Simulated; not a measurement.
## Cl on Au(111): change of the work function

Wanted: Δφ(θ) for Cl/Au(111), starting from the fcc site.

Method: plane-wave DFT, PBE, built-in PAW.

### 1. The starting structure

The cell holds 4 atoms: 4 Au. Cell: a = 2.885 Å, b = 2.885 Å, c = 25.067 Å, α = 90.0°, β = 90.0°, γ = 60.0°. Vacuum lies along c.

### 2. The clean slab

The bare slab comes first, as the zero from which every change is counted. The two lowest layers are held at bulk places and the upper ones relax. The dipole correction removes the false field that a one-sided slab makes across the periodic vacuum, so each face gets a flat vacuum level of its own.

input.yaml

```yaml
crystal:
  lattice:
    - [2.8849956672, 0.0, 0.0]
    - [1.4424978336, 2.4984795376, 0.0]
    - [0.0, 0.0, 25.0667672949]
  atoms:
    - { symbol: Au, position: [0.0, 0.0, 0.3590411118] }
    - { symbol: Au, position: [0.3333333333, 0.3333333333, 0.4530137039] }
    - { symbol: Au, position: [0.6666666667, 0.6666666667, 0.5469862961] }
    - { symbol: Au, position: [0.0, 0.0, 0.6409588882] }
kpoints:
  mp_grid: { grid: [12, 12, 1] }
hamiltonian:
  xc: pbe
scf:
  occupations: { method: fermi_dirac, width: 0.1 }
  convergence: { dr2_threshold: 1.0e-08 }
efield:
  axis: 3
  dipole_correction: true
  ramp_position: 0.97
  ramp_width: 0.06
relax:
  f_tol: 0.02
  max_steps: 60
  constraints: [{ sites: [0, 1] }]
output:
  write_potential: true
  write_density: true
  volumetric_format: npy
```

Command:

```sh
$ dft run input.yaml --threads 4 --pin off --max-ram 12288MiB --backend cpu --events-out ev --progress --plain --runs-dir out
```

Numbers of over 12 decimals in the logs are rounded to 6 here.

Log:

```text
Engine: dft, aarch64-unknown-linux-gnu
Pseudopotentials: kind: paw
Pseudopotential: Au, paw, valence charge 19, recommended cutoff 420 eV (normal), Au.paw
Functional definition: PBE
  parameter kappa = 0.804
  parameter beta = 0.066725
  exchange = pbe_x(kappa = kappa, mu = beta*pi^2/3)
  correlation = pbe_c(beta = beta)
Crystal: 4 atoms, lattice volume = 180.684 Å³
Basis set: ecut = 420 eV, 3551 PW (Γ), exchange–correlation on 40×40×360 points (8 copies of the dense FFT grid, shifted against one another)
Bands: 46, of which v1, the nominal top of the filled ones, is band 38 counted from 1 (37 counted from 0)
Symmetry: 6 space group operations
k-points: 19 of 144 (time reversal used)
Non-local potential: Au, projectors of the file, l = 0: 3, l = 1: 2, l = 2: 2, l = 3: 1
PAW form: soft (Blöchl's): semilocal exchange-correlation on the pseudo side does not see the compensation charge
PAW one-centre angular grid: Au, 590 points (default); XC on 64 Gauss nodes
Initial density: superposition of atomic densities (neutral atoms: chi_scale 0, normalization atom), corrected by the library's trained network
Initial wavefunctions: pseudopotential atomic-orbital guess
Functional: x = pbe(κ = 0.804, μ = 0.219515), c = pbe(β = 0.066725)
SCF iter   1: F=—  HF=-52596.643584 eV  |F-HF|=—  |Δ(HF+E_count)|=         —  Δρ=2.65e-3  dr2=1.90e-1  ethr=1.77e-3  p=0.000 e·Å  D=2.37e-14 V/Å  ΔV_dip=-0.00 eV  dr2_dipole=3.36e-8  V_vac-E_F(+/−)=4.66/4.66 eV  ⟨swp⟩=8.5  Hψ=3805  notcnv=0  defer=13
efield: sawtooth ramp at fractional position 0.9700 (set: `efield.ramp_position`, or a place that a band, a saddle search or an elastic batch's reference lends), width 0.0600; the density the first Hamiltonian is built on has a dipole p = 0.000 e·Å; the dipole correction subtracts the counter field D = 2.37e-14 V/Å, which shifts the + side's vacuum level by -0.00 eV against the − side's; the planar-averaged density in the ramp window peaks in size at 8.1e-6 e/Å³
preconditioner: auto → LDOS  [metal: Δε(μ)=0.172 eV  Ē_g=9.110 eV  σ=0.100 eV  W_gap=0.38  n_scr=18 (ndim 8)  ℏωp=18.3 eV  f_vac=0.579  D(μ)=1.84/eV (n_scr^D=10)  β→1.0]
SCF iter   2: F=—  HF=-52596.644384 eV  |F-HF|=—  |Δ(HF+E_count)|=   8.00e-4  Δρ=2.54e-3  dr2=2.99e-2  ethr=2.50e-4  p=-0.000 e·Å  D=-4.26e-5 V/Å  ΔV_dip=0.00 eV  dr2_dipole=1.07e-8  V_vac-E_F(+/−)=5.15/5.15 eV  ⟨swp⟩=2.2  Hψ=1469  notcnv=0  defer=30
SCF iter   3: F=—  HF=-52596.638979 eV  |F-HF|=—  |Δ(HF+E_count)|=   5.40e-3  Δρ=5.04e-4  dr2=1.80e-3  ethr=3.94e-5  p=-0.000 e·Å  D=-1.46e-5 V/Å  ΔV_dip=0.00 eV  dr2_dipole=1.41e-8  V_vac-E_F(+/−)=5.06/5.05 eV  ⟨swp⟩=2.0  Hψ=1309  notcnv=0  defer=30
SCF iter   4: F=—  HF=-52596.638909 eV  |F-HF|=—  |Δ(HF+E_count)|=   6.97e-5  Δρ=2.39e-4  dr2=4.64e-4  ethr=2.37e-6  p=-0.000 e·Å  D=-5.97e-6 V/Å  ΔV_dip=0.00 eV  dr2_dipole=7.06e-11  V_vac-E_F(+/−)=5.08/5.08 eV  ⟨swp⟩=2.3  Hψ=1444  notcnv=0  defer=30
SCF iter   5: F=—  HF=-52596.638859 eV  |F-HF|=—  |Δ(HF+E_count)|=   5.07e-5  Δρ=6.27e-5  dr2=1.28e-5  ethr=6.10e-7  p=-0.000 e·Å  D=-2.83e-6 V/Å  ΔV_dip=0.00 eV  dr2_dipole=2.71e-11  V_vac-E_F(+/−)=5.09/5.09 eV  ⟨swp⟩=2.1  Hψ=1264  notcnv=0  defer=30
SCF iter   6: F=—  HF=-52596.638839 eV  |F-HF|=—  |Δ(HF+E_count)|=   2.00e-5  Δρ=1.93e-5  dr2=5.65e-7  ethr=1.68e-8  p=-0.000 e·Å  D=-1.46e-6 V/Å  ΔV_dip=0.00 eV  dr2_dipole=6.15e-11  V_vac-E_F(+/−)=5.09/5.09 eV  ⟨swp⟩=3.1  Hψ=1629  notcnv=0  defer=30
SCF iter   7: F=—  HF=-52596.638889 eV  |F-HF|=—  |Δ(HF+E_count)|=   5.02e-5  Δρ=6.30e-6  dr2=5.33e-8  ethr=7.43e-10  p=-0.000 e·Å  D=-6.57e-7 V/Å  ΔV_dip=0.00 eV  dr2_dipole=1.61e-11  V_vac-E_F(+/−)=5.09/5.09 eV  ⟨swp⟩=2.0  Hψ=1292  notcnv=0  defer=30
SCF iter   8: F=-52596.638889 eV  HF=-52596.638889 eV  |F-HF|=8.66e-9  |Δ(HF+E_count)|=   2.57e-7  Δρ=1.33e-6  dr2=2.76e-9  ethr=1.32e-11  p=-0.000 e·Å  D=-9.20e-8 V/Å  ΔV_dip=0.00 eV  dr2_dipole=5.08e-13  V_vac-E_F(+/−)=5.09/5.09 eV  ⟨swp⟩=10.6  Hψ=6254  notcnv=0
SCF 1 converged in 8 iterations: F = -52596.638889 eV  dr2 = 2.76e-9
  greatest PAW one-centre occupation: 1.000 electrons in one spin orbital (limit 2), on the Au atom at site 0 (counted from 0), in its partial waves of l = 0
relax step   1: F+E_penalty+E_count = -52596.63888925 eV  Δ(F+E_penalty+E_count) = +0.000e0 eV  max|allowed force component| = 4.529e-1 eV/Å  Δτ_max = 0.0000 Å  (8 SCF iters, accepted)
Initial density: handed on by an earlier stage of this run
Initial wavefunctions: those handed on with the density
iter 1 solved again at ethr=6.60e-5 eV; its pass at ethr=3.10e-3 eV (dr2=5.02e-2 eV) is discarded
SCF iter   1: F=—  HF=-52596.690385 eV  |F-HF|=—  |Δ(HF+E_count)|=         —  Δρ=5.26e-3  dr2=5.37e-2  ethr=6.60e-5  p=0.000 e·Å  D=2.10e-6 V/Å  ΔV_dip=-0.00 eV  dr2_dipole=6.16e-4  V_vac-E_F(+/−)=5.11/5.11 eV  ⟨swp⟩=2.0  Hψ=3735  notcnv=0  defer=19
efield: sawtooth ramp at fractional position 0.9700 (set: `efield.ramp_position`, or a place that a band, a saddle search or an elastic batch's reference lends), width 0.0600; the density the first Hamiltonian is built on has a dipole p = 0.000 e·Å; the dipole correction subtracts the counter field D = 2.10e-6 V/Å, which shifts the + side's vacuum level by -0.00 eV against the − side's; the planar-averaged density in the ramp window peaks in size at 1.2e-5 e/Å³
preconditioner: auto → LDOS  [metal: Δε(μ)=0.042 eV  Ē_g=9.104 eV  σ=0.100 eV  W_gap=0.10  n_scr=18 (ndim 8)  ℏωp=18.3 eV  f_vac=0.572  D(μ)=2.06/eV (n_scr^D=10)  β→1.0]
SCF iter   2: F=—  HF=-52596.694783 eV  |F-HF|=—  |Δ(HF+E_count)|=   4.40e-3  Δρ=3.93e-3  dr2=9.20e-2  ethr=6.60e-5  p=0.004 e·Å  D=3.99e-3 V/Å  ΔV_dip=-0.10 eV  dr2_dipole=1.25e-2  V_vac-E_F(+/−)=4.99/5.09 eV  ⟨swp⟩=2.4  Hψ=1486  notcnv=0  defer=19
SCF iter   3: F=—  HF=-52596.676923 eV  |F-HF|=—  |Δ(HF+E_count)|=   1.79e-2  Δρ=6.43e-4  dr2=3.08e-3  ethr=6.60e-5  p=-0.002 e·Å  D=-1.74e-3 V/Å  ΔV_dip=0.04 eV  dr2_dipole=9.43e-4  V_vac-E_F(+/−)=5.14/5.10 eV  ⟨swp⟩=2.1  Hψ=1442  notcnv=0  defer=19
SCF iter   4: F=—  HF=-52596.676895 eV  |F-HF|=—  |Δ(HF+E_count)|=   2.77e-5  Δρ=3.74e-4  dr2=7.20e-4  ethr=4.05e-6  p=-0.002 e·Å  D=-2.42e-3 V/Å  ΔV_dip=0.06 eV  dr2_dipole=5.96e-5  V_vac-E_F(+/−)=5.15/5.09 eV  ⟨swp⟩=2.1  Hψ=1311  notcnv=0  defer=22
SCF iter   5: F=—  HF=-52596.676747 eV  |F-HF|=—  |Δ(HF+E_count)|=   1.48e-4  Δρ=7.00e-5  dr2=3.56e-5  ethr=9.47e-7  p=-0.003 e·Å  D=-3.00e-3 V/Å  ΔV_dip=0.08 eV  dr2_dipole=5.36e-6  V_vac-E_F(+/−)=5.17/5.09 eV  ⟨swp⟩=2.1  Hψ=1300  notcnv=0  defer=22
[...]
efield: sawtooth ramp at fractional position 0.9700 (set: `efield.ramp_position`, or a place that a band, a saddle search or an elastic batch's reference lends), width 0.0600; the density the first Hamiltonian is built on has a dipole p = -0.003 e·Å; the dipole correction subtracts the counter field D = -2.99e-3 V/Å, which shifts the + side's vacuum level by +0.08 eV against the − side's; the planar-averaged density in the ramp window peaks in size at 1.1e-5 e/Å³
preconditioner: auto → LDOS  [metal: Δε(μ)=0.030 eV  Ē_g=9.090 eV  σ=0.100 eV  W_gap=0.07  n_scr=18 (ndim 8)  ℏωp=18.3 eV  f_vac=0.571  D(μ)=2.08/eV (n_scr^D=10)  β→1.0]
SCF iter   2: F=—  HF=-52596.680202 eV  |F-HF|=—  |Δ(HF+E_count)|=   4.92e-5  Δρ=1.03e-3  dr2=4.91e-3  ethr=7.51e-6  p=-0.001 e·Å  D=-1.07e-3 V/Å  ΔV_dip=0.03 eV  dr2_dipole=1.07e-3  V_vac-E_F(+/−)=5.12/5.09 eV  ⟨swp⟩=2.3  Hψ=1669  notcnv=0  defer=32
SCF iter   3: F=—  HF=-52596.679210 eV  |F-HF|=—  |Δ(HF+E_count)|=   9.93e-4  Δρ=1.75e-4  dr2=8.20e-5  ethr=6.46e-6  p=-0.003 e·Å  D=-2.60e-3 V/Å  ΔV_dip=0.07 eV  dr2_dipole=9.63e-6  V_vac-E_F(+/−)=5.16/5.09 eV  ⟨swp⟩=2.0  Hψ=1319  notcnv=0  defer=32
SCF iter   4: F=—  HF=-52596.679208 eV  |F-HF|=—  |Δ(HF+E_count)|=   1.73e-6  Δρ=6.40e-5  dr2=1.93e-5  ethr=1.08e-7  p=-0.003 e·Å  D=-2.59e-3 V/Å  ΔV_dip=0.06 eV  dr2_dipole=7.14e-6  V_vac-E_F(+/−)=5.15/5.09 eV  ⟨swp⟩=3.1  Hψ=1610  notcnv=0  defer=32
SCF iter   5: F=—  HF=-52596.679204 eV  |F-HF|=—  |Δ(HF+E_count)|=   3.76e-6  Δρ=3.22e-5  dr2=5.79e-6  ethr=2.54e-8  p=-0.003 e·Å  D=-2.71e-3 V/Å  ΔV_dip=0.07 eV  dr2_dipole=1.92e-6  V_vac-E_F(+/−)=5.16/5.09 eV  ⟨swp⟩=2.3  Hψ=1097  notcnv=0  defer=32
SCF iter   6: F=—  HF=-52596.679242 eV  |F-HF|=—  |Δ(HF+E_count)|=   3.76e-5  Δρ=7.79e-6  dr2=3.31e-7  ethr=7.61e-9  p=-0.003 e·Å  D=-2.76e-3 V/Å  ΔV_dip=0.07 eV  dr2_dipole=1.30e-7  V_vac-E_F(+/−)=5.16/5.09 eV  ⟨swp⟩=2.6  Hψ=1366  notcnv=0  defer=32
SCF iter   7: F=-52596.679242 eV  HF=-52596.679242 eV  |F-HF|=2.74e-8  |Δ(HF+E_count)|=   1.19e-9  Δρ=2.02e-6  dr2=8.84e-9  ethr=1.32e-11  p=-0.003 e·Å  D=-2.78e-3 V/Å  ΔV_dip=0.07 eV  dr2_dipole=7.29e-10  V_vac-E_F(+/−)=5.16/5.09 eV  ⟨swp⟩=9.0  Hψ=6701  notcnv=0
SCF 3 converged in 7 iterations: F = -52596.679242 eV  dr2 = 8.84e-9
relax step   3: F+E_penalty+E_count = -52596.67924179 eV  Δ(F+E_penalty+E_count) = -2.442e-3 eV  max|allowed force component| = 3.338e-2 eV/Å  Δτ_max = 0.0445 Å  (7 SCF iters, accepted)
SCF iter   1: F=—  HF=-52596.679314 eV  |F-HF|=—  |Δ(HF+E_count)|=         —  Δρ=2.15e-4  dr2=1.30e-4  ethr=1.62e-6  p=-0.003 e·Å  D=-2.78e-3 V/Å  ΔV_dip=0.07 eV  dr2_dipole=2.24e-5  V_vac-E_F(+/−)=5.16/5.09 eV  ⟨swp⟩=3.0  Hψ=1833  notcnv=0  defer=33
efield: sawtooth ramp at fractional position 0.9700 (set: `efield.ramp_position`, or a place that a band, a saddle search or an elastic batch's reference lends), width 0.0600; the density the first Hamiltonian is built on has a dipole p = -0.003 e·Å; the dipole correction subtracts the counter field D = -2.78e-3 V/Å, which shifts the + side's vacuum level by +0.07 eV against the − side's; the planar-averaged density in the ramp window peaks in size at 1.2e-5 e/Å³
preconditioner: auto → LDOS  [metal: Δε(μ)=0.025 eV  Ē_g=9.092 eV  σ=0.100 eV  W_gap=0.06  n_scr=18 (ndim 8)  ℏωp=18.3 eV  f_vac=0.571  D(μ)=2.08/eV (n_scr^D=10)  β→1.0]
SCF iter   2: F=—  HF=-52596.679308 eV  |F-HF|=—  |Δ(HF+E_count)|=   5.60e-6  Δρ=1.39e-4  dr2=8.08e-5  ethr=1.71e-7  p=-0.003 e·Å  D=-3.01e-3 V/Å  ΔV_dip=0.08 eV  dr2_dipole=1.10e-5  V_vac-E_F(+/−)=5.17/5.09 eV  ⟨swp⟩=2.6  Hψ=1757  notcnv=0  defer=33
SCF iter   3: F=—  HF=-52596.679289 eV  |F-HF|=—  |Δ(HF+E_count)|=   1.93e-5  Δρ=2.59e-5  dr2=1.41e-6  ethr=1.06e-7  p=-0.003 e·Å  D=-2.83e-3 V/Å  ΔV_dip=0.07 eV  dr2_dipole=1.28e-7  V_vac-E_F(+/−)=5.16/5.09 eV  ⟨swp⟩=2.0  Hψ=1266  notcnv=0  defer=33
SCF iter   4: F=—  HF=-52596.679345 eV  |F-HF|=—  |Δ(HF+E_count)|=   5.59e-5  Δρ=7.47e-6  dr2=1.30e-7  ethr=1.86e-9  p=-0.003 e·Å  D=-2.85e-3 V/Å  ΔV_dip=0.07 eV  dr2_dipole=3.26e-9  V_vac-E_F(+/−)=5.16/5.09 eV  ⟨swp⟩=2.8  Hψ=1607  notcnv=0  defer=33
SCF iter   5: F=-52596.679345 eV  HF=-52596.679345 eV  |F-HF|=1.65e-8  |Δ(HF+E_count)|=   1.93e-9  Δρ=1.59e-6  dr2=5.86e-9  ethr=1.32e-11  p=-0.003 e·Å  D=-2.84e-3 V/Å  ΔV_dip=0.07 eV  dr2_dipole=1.52e-10  V_vac-E_F(+/−)=5.16/5.09 eV  ⟨swp⟩=8.5  Hψ=6506  notcnv=0
SCF 4 converged in 5 iterations: F = -52596.679345 eV  dr2 = 5.86e-9
relax step   4: F+E_penalty+E_count = -52596.67934504 eV  Δ(F+E_penalty+E_count) = -1.032e-4 eV  max|allowed force component| = 3.323e-4 eV/Å  Δτ_max = 0.0072 Å  (5 SCF iters, accepted)
NSCF: frozen V_eff on 19 k-points
the band table was solved once a step of the walk had ended and its energy, with any forces and stress, was formed, with the checks that follow a solve (4847 applications of the Hamiltonian). They found nothing against the state; the energy, forces and stress were not computed again (output.eigenvalues in the input reference)
WARN: The input density's exchange-correlation potential varies sharply where the density is thin. Do not read a vacuum level from v_tot or v_xc, or from such a field of the output density. On a cell that repeats whose density bears no net charge and no dipole along the vacuum's axis use v_es (v_loc + v_h of the components); under efield.dipole_correction with no amplitude use v_es + v_field, which holds any external [...]
SCF converged after 5 iterations
Free energy (F): -52596.679345 eV
Harris-Foulkes:  -52596.679345 eV  (|F-HF|=1.65e-8)
Internal energy: -52596.616976 eV  (E = F + TS)
E sigma→0 (E₀):  -52596.648161 eV
Entropy (-TS):   -0.062369 eV (-15.592 meV/atom)
Fermi energy:    4.576791 eV
Dipole field:    D = -0.002861 V/Å  (p = -0.002857 e·Å, saw-weighted, corrected)
Work function:   Φ+ = 5.1611 eV   Φ− = 5.0894 eV
Levels:          The Fermi level and band energies are counted from a zero that moves with the ramp; work functions are not
--- Per-component energies (eV) ---
  E_band       = -2028.269011
  E_kinetic    = 2417.174751
  E_local      = -123812.546977  (includes V_loc(G=0)·N_el)
  E_nonlocal   = 297.482364
  E_hartree    = 60807.442107
  E_xc         = -909.996381
  E_vxc        = -1098.008811  (∫ρ·V_xc dr)
  E_paw        = -38827.364876  (= ΣΔE_a)
  E_vpaw       = -1447.265215  (= ΣTr[D̂ρ^β])
  E_aug_tail   = 0.005791  (compensation charges beyond the density's cutoff)
  E_efield     = 0.000004  (sawtooth field / dipole correction)
  E_vefield    = 0.016683  (∫n·V_field dr)
  E_ewald      = 47431.186242
  E_smearing   = -0.062369  (= −TS)
  E_closure    = 0.000000  (closes the sum)
  Σ components = -52596.679345   (vs F -52596.679345, Δ=0.00e0)
--- Forces (eV/Å), atoms counted from 1 ---
  atom   1  Au    -0.00000000     0.00000000    -0.46100372
  atom   2  Au     0.00000000    -0.00000000     0.46099678
  atom   3  Au     0.00000000    -0.00000000    -0.00028478
  atom   4  Au     0.00000000    -0.00000000     0.00033228
  max |Σ_I F_I| component: 4.06e-5 eV/Å
--- Band table (eV; the first three rows and the last of 19) ---
  k-point 0: bands = [... 34 lower, 1.7691, 2.2535, 2.2535, 2.5120, 2.5120, 3.2454, 4.5875, 8.8871, ... 4 higher]
  k-point 1: bands = [... 34 lower, 1.7913, 1.9875, 2.2470, 2.3346, 2.5176, 3.6533, 5.1813, 8.9999, ... 4 higher]
  k-point 2: bands = [... 34 lower, 1.7371, 1.7451, 2.2250, 2.5297, 2.6213, 4.3338, 6.3960, 9.3547, ... 4 higher]
  k-point 18: bands = [... 34 lower, 2.3516, 2.3787, 7.4935, 7.5162, 7.5524, 8.1112, 9.4211, 9.4522, ... 4 higher]
--- Relaxed structure (4 steps of the walk, 4 accepted, 0 SCFs on fresh bases) ---
  F+E_penalty+E_count = -52596.67934504 eV   max|allowed force component| = 3.323e-4 eV/Å
  atoms:
    - { symbol: Au, position: [0.0, 0.0, 0.359041] }
    - { symbol: Au, position: [0.333333, 0.333333, 0.453014] }
    - { symbol: Au, position: [0.666667, 0.666667, 0.550234] }
    - { symbol: Au, position: [1.4451656389014542e-17, 0, 0.649948] }
```

It took 10 s on 4 threads of Arm Neoverse V2, shared host; peak memory 0.51 GiB.

Relaxation path:

```tsv
step	energy less that of the first step (eV)	largest force component (eV/Å)
1	0.0000	0.4529
2	-0.0379	0.1601
3	-0.0404	0.0334
4	-0.0405	0.0003
```

The run keeps the 6 symmetry operations that it works with, so distortions that break them were not tested.

The atoms that moved most (Å):

```tsv
atom	dx	dy	dz	length
Au4	0.000	0.000	0.225	0.225
Au3	0.000	0.000	0.081	0.081
```

Final coordinates:

```cif
data_structure
_symmetry_space_group_name_H-M 'P 1'
_symmetry_Int_Tables_number 1
_cell_length_a 2.8850
_cell_length_b 2.8850
_cell_length_c 25.0668
_cell_angle_alpha 90.000
_cell_angle_beta 90.000
_cell_angle_gamma 60.000
_cell_volume 180.68
loop_
_atom_site_label
_atom_site_type_symbol
_atom_site_fract_x
_atom_site_fract_y
_atom_site_fract_z
_atom_site_occupancy
Au1 Au 0.00000 0.00000 0.35904 1
Au2 Au 0.33333 0.33333 0.45301 1
Au3 Au 0.66667 0.66667 0.55023 1
Au4 Au 0.00000 0.00000 0.64995 1
```

Numbers from this step:

```yaml
energy_at_zero_smearing: -52596.6482 eV
work_function_upper_face: 5.161 eV
work_function_lower_face: 5.089 eV
dipole_along_the_normal: -0.002857 e·Å
step_between_the_vacuum_levels: 0.07172 eV
```

Running mean over 2.356 Å of the planar mean; the ramp of the sawtooth is left out. The electron's electrostatic potential energy less the Fermi level by z:

```tsv
z (Å)	electron's electrostatic potential energy less the Fermi level (eV)
3.5	5.09
4.0	5.09
4.5	5.09
5.0	5.09
5.5	5.07
6.0	5.03
6.5	4.84
7.0	4.02
7.5	1.06
8.0	-3.47
8.5	-7.10
9.0	-8.30
9.5	-8.57
10.0	-8.66
10.5	-8.70
11.0	-8.73
11.5	-8.66
12.0	-8.28
12.5	-8.00
13.0	-8.13
13.5	-8.52
14.0	-8.47
14.5	-7.78
15.0	-7.31
15.5	-7.54
16.0	-8.13
16.5	-7.87
17.0	-5.77
17.5	-1.46
18.0	2.69
18.5	4.60
19.0	5.02
19.5	5.13
20.0	5.15
20.5	5.16
21.0	5.16
21.5	5.16
22.0	5.16
```

The relaxation took 4 steps and lowered the energy by 0.040 eV; the largest force on the free atoms ends at 3.3e-4 eV/Å.

The work function of the upper face is 5.16 eV.

[end of part 1 of 5]

[Logs are printed without paths, hosts, clocks, repeated set-up lines and the standing remarks that a program may print on its own settings, such as how far it seeks lower states.]

[Hosts, paths, dates, database ids (printed as entryN), source tags and the programs' standing remarks are cut or masked in the printed files.]

[Maps of the electrostatic potential energy from the program leave out the sawtooth potential of an applied field or a dipole correction, so their vacuum need not be flat; planar profiles and work functions include it.]
